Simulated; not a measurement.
# Ga2Se3 (alpha (ferroelectric) quintuple layer): band gap by G0W0 on PBE, part 2 of 2

How far does one-shot GW move the PBE gap of Ga2Se3 (alpha (ferroelectric) quintuple layer)?

PBE, then G0W0 on it, plane waves, PAW. Known limits of the many-body steps: not at the basis limit; coarse mesh for a sheet; no spin-orbit coupling.

So far. Step 2 (The PBE band structure): The gap is indirect, with the least direct gap 0.20 eV higher. Step 3 (The quasiparticle correction): The gap on the mesh goes from 0.93 eV to 1.98 eV, a correction of +1.05 eV. Between the two edge states, bare exchange in place of the xc potential would open the gap by 5.72 eV, and correlation takes back 4.67 eV.

## Step 3: The quasiparticle correction (continued)

Level of this step: G0W0 on PBE, plane waves, PAW; PAW set soft_1.

Limits: finite bands, cutoff and mesh; coarse mesh for a sheet; no spin-orbit coupling. v1 is the top filled band, c1 the lowest empty one. Levels before and after the correction, in eV, zero at the valence-band top of each column:

|  | conduction bottom | valence top |
| --- | --- | --- |
| Kohn-Sham | 0.93 | 0.00 |
| G0W0 | 1.98 | 0.00 |

|  | level | occupation | energy (eV) |
| --- | --- | --- | --- |
| Kohn-Sham | Γ v2-v1 | 2 | -0.195 |
| Kohn-Sham | Γ c1 | 0 | 0.929 |
| Kohn-Sham | Γ c2 | 0 | 1.868 |
| Kohn-Sham | (0 0.167 0) v2 | 2 | -0.829 |
| Kohn-Sham | (0 0.167 0) v1 | 2 | 0.000 |
| Kohn-Sham | (0 0.167 0) c1 | 0 | 1.889 |
| Kohn-Sham | (0 0.167 0) c2 | 0 | 2.603 |
| G0W0 | Γ v2-v1 | 2 | -0.217 |
| G0W0 | Γ c1 | 0 | 1.983 |
| G0W0 | Γ c2 | 0 | 2.972 |
| G0W0 | (0 0.167 0) v2 | 2 | -0.890 |
| G0W0 | (0 0.167 0) v1 | 2 | 0.000 |
| G0W0 | (0 0.167 0) c1 | 0 | 3.014 |
| G0W0 | (0 0.167 0) c2 | 0 | 3.694 |

The parts of the quasiparticle energy at the two band edges (eV; QP = start + Σx + Σc − Vxc):

| run | edge | start | Σx | Σc | Vxc | Z | QP |
| --- | --- | --- | --- | --- | --- | --- | --- |
| G0W0 | valence top | -5.49 | -17.84 | 1.78 | -15.60 | 0.73 | -5.95 |
| G0W0 | conduction bottom | -4.57 | -10.48 | -2.88 | -13.96 | 0.76 | -3.96 |

## Step 4: What spin-orbit coupling does to the gap

The many-body steps leave out spin-orbit coupling, so its effect is taken from a two-component run, with twice the bands.

This step: DFT, PBE with spin-orbit coupling, plane waves, PAW; PAW set soft_1.

The input, input.yaml:

```yaml
crystal:
  lattice:
    - [3.8423570834, 0.0, 0.0]
    - [-1.9211785417, 3.3275788446, 0.0]
    - [0.0, 0.0, 35.9]
  atoms:
    - { symbol: Se, position: [0.0, 0.0, 0.5884270315] }
    - { symbol: Ga, position: [0.3333333333, 0.6666666667, 0.556571838] }
    - { symbol: Se, position: [0.3333333333, 0.6666666667, 0.4908311595] }
    - { symbol: Ga, position: [0.6666666667, 0.3333333333, 0.4462090722] }
    - { symbol: Se, position: [0.0, 0.0, 0.4115729685] }
  periodic: [true, true, false]
kpoints:
  mp_grid: { grid: [9, 9, 1] }
  band_path:
    path:
      - [0, 0, 0]
      - [0.5, 0, 0]
      - [0.3333333333333, 0.3333333333333, 0]
      - [0, 0, 0]
    npoints: 10
hamiltonian:
  xc: pbe
  pseudopotentials: { kind: paw_fr, paw: { folder: soft_1 } }
scf:
  occupations: { method: fermi_dirac, width: 0.02 }
  n_extra_bands: 10
magnetization:
  noncollinear: true
  spin_orbit: true
output:
  eigenvalues: true
```

On the command line:

```console
dft run input.yaml --threads 4 --pin off --max-ram 17510MiB --backend cpu --events-out ev --progress --plain --runs-dir out
```

Numbers of over 12 decimals in the logs are rounded to 6 here.

Log:

```text
[...]
non-collinear run that drives no moment, with spin-orbit: no starting moment large enough to seed its density (crystal.atoms[].spin), no starting occupations that ask for one, no magnetisation constraint and no magnetic field, so the semilocal B_xc is pinned to zero
Crystal: 5 atoms, lattice volume = 459.008 Å³
Basis set: ecut = 420 eV, 8927 PW (Γ)
Bands: 84, of which v1, the nominal top of the filled ones, is band 74 counted from 1 (73 counted from 0)
Symmetry: 6 space group operations + 6 with time reversal
[...]
k-points: 12 of 81 (time reversal used)
Projection manifold: j_resolved (fully-relativistic pseudo-atomic orbitals)
[...]
SCF iter   1: F=—  HF=-23976.984063 eV  |F-HF|=—  |Δ(HF+E_count)|=         —  Δρ=1.92e-2  dr2=2.28e0  dr2_m=0.00e0 (ungated)  ethr=3.08e-3  |M|=0.00e0 ∫|m|=0.00e0 μB  |m|>n=0.0e0 m-floor=0.0e0 τ_xc=0.0e0  β_m=0.30  ⟨swp⟩=1.0  Hψ=6892  notcnv=0
[...]
spin=Noncollinear: Resta preconditioning applied to the charge; magnetization (m_x, m_y, m_z) channels mix plain (no charge-response kernel on spin).
SCF iter   2: F=—  HF=-23976.611177 eV  |F-HF|=—  |Δ(HF+E_count)|=   3.73e-1  Δρ=1.28e-2  dr2=9.52e-1  dr2_m=0.00e0 (ungated)  ethr=3.07e-3  |M|=0.00e0 ∫|m|=0.00e0 μB  |m|>n=0.0e0 m-floor=0.0e0 τ_xc=0.0e0  β_m=0.37  ⟨swp⟩=3.2  Hψ=2294  notcnv=0  defer=52
[...]
SCF iter  11: F=-23976.514549 eV  HF=-23976.514549 eV  |F-HF|=1.62e-8  |Δ(HF+E_count)|=   2.87e-7  Δρ=2.98e-6  dr2=6.40e-8  dr2_m=0.00e0 (ungated)  ethr=1.35e-10  |M|=0.00e0 ∫|m|=0.00e0 μB  |m|>n=0.0e0 m-floor=0.0e0 τ_xc=0.0e0  ⟨swp⟩=17.2  Hψ=5105  notcnv=0
SCF 1 converged in 11 iterations: F = -23976.514549 eV  dr2 = 6.40e-8
[...]
SCF converged after 11 iterations
Magnetization: |M| = 0.0000 μB,  M = (+0.0000, +0.0000, +0.0000) μB
Absolute magnetization: 0.0000 μB (∫|m|)
  site 0: m = (+0.0000, +0.0000, +0.0000) μB, |m| = 0.0000 μB  (R = 1.03 Å)
  site 1: m = (+0.0000, +0.0000, +0.0000) μB, |m| = 0.0000 μB  (R = 0.97 Å)
  site 2: m = (+0.0000, +0.0000, +0.0000) μB, |m| = 0.0000 μB  (R = 0.97 Å)
  site 3: m = (+0.0000, +0.0000, +0.0000) μB, |m| = 0.0000 μB  (R = 1.05 Å)
  site 4: m = (+0.0000, +0.0000, +0.0000) μB, |m| = 0.0000 μB  (R = 1.05 Å)
Free energy (F): -23976.514549 eV
[...]
Internal energy: -23976.514549 eV  (E = F + TS)
E sigma→0 (E₀):  -23976.514549 eV
Fermi energy:    -5.014042 eV
[...]
--- Band table (eV; the first three rows and the last of 12) ---
  k-point 0: bands = [... 70 lower, -5.7382, -5.7382, -5.5611, -5.5611, -4.5641, -4.5641, -3.6269, -3.6269, ... 6 higher]
  k-point 1: bands = [... 70 lower, -6.0214, -6.0014, -5.5093, -5.5044, -3.9237, -3.8866, -3.0679, -3.0217, ... 6 higher]
  k-point 2: bands = [... 70 lower, -6.5002, -6.3865, -5.5291, -5.5215, -3.6225, -3.6052, -3.0134, -2.9714, ... 6 higher]
  k-point 11: bands = [... 70 lower, -7.5126, -7.3882, -5.9967, -5.9215, -3.5013, -3.4754, -3.0364, -2.9351, ... 6 higher]
  ° read free of the cell's end (the report's vacuum.weakly_bound_levels)
```

Elapsed: 2.1 min, on 4 threads of Arm Neoverse V1, shared host; peak memory 3 GiB; 8.2 min of CPU time.

This step gave:

```yaml
filled_bands: 74
gap: 0.9246 eV
valence_top_at: k = (0.150, 0.000, 0.000)
conduction_bottom_at: Γ
least_direct_gap: 0.9970 eV
cell_height: 35.90 Å
thickness_between_outer_atoms: 6.349 Å
ionisation_potential_top_face: 4.946 eV
electron_affinity_top_face: 4.021 eV
```

The gap is that of PBE.

With spin-orbit coupling the PBE gap goes from 0.928 eV to 0.925 eV, a change no larger than that of the mesh.

## Step 5: What came out

```json
{
 "PBE gap": "0.93 eV, indirect",
 "G0W0 gap on the mesh": "1.98 eV, from k = (0.000, 0.167, 0.000) to k = Γ",
 "with the spin-orbit change": "1.98 eV",
 "GW settings": "6×6×1 mesh, 546 empty bands, screening to 65 eV, PAW set soft_1 files",
 "known limits": "not at the basis limit; coarse mesh for a sheet"
}
```

G0W0 changes the gap by +1.05 eV, from 0.93 eV to 1.98 eV on the mesh: the valence edge shifts by −0.45 eV and the conduction edge by +0.60 eV on the run's own scale; in a sheet such absolute shifts are far from their band limit. Z is 0.73 and 0.76 at the edges, as usual for well-defined quasiparticles. The GW step took 11 min, about 59 times the 11 s of the PBE step. Bands and cutoff are finite, so the gap is not at the basis limit. The miss can reach some tenths of an eV and take either sign; the mesh is an error of its own. The mesh in the plane is coarse for a sheet; gap and any exciton binding can still move on denser ones.

[Paths, hosts, dates, memory and timing lines, banners, echoed tables and standing remarks are left out of the program output.]

[Logs are printed without paths, hosts, clocks, repeated set-up lines and the standing remarks that a program may print on its own settings, such as how far it seeks lower states.]

[Runs of the session that timed out or met a known fault of the program may be left out.]

[Cells called generated may have been cut or substituted from an entry of the Crystallography Open Database or the Materials Project.]

[Hosts, paths, dates, database ids (printed as entryN), source tags and the programs' standing remarks are cut or masked in the printed files.]
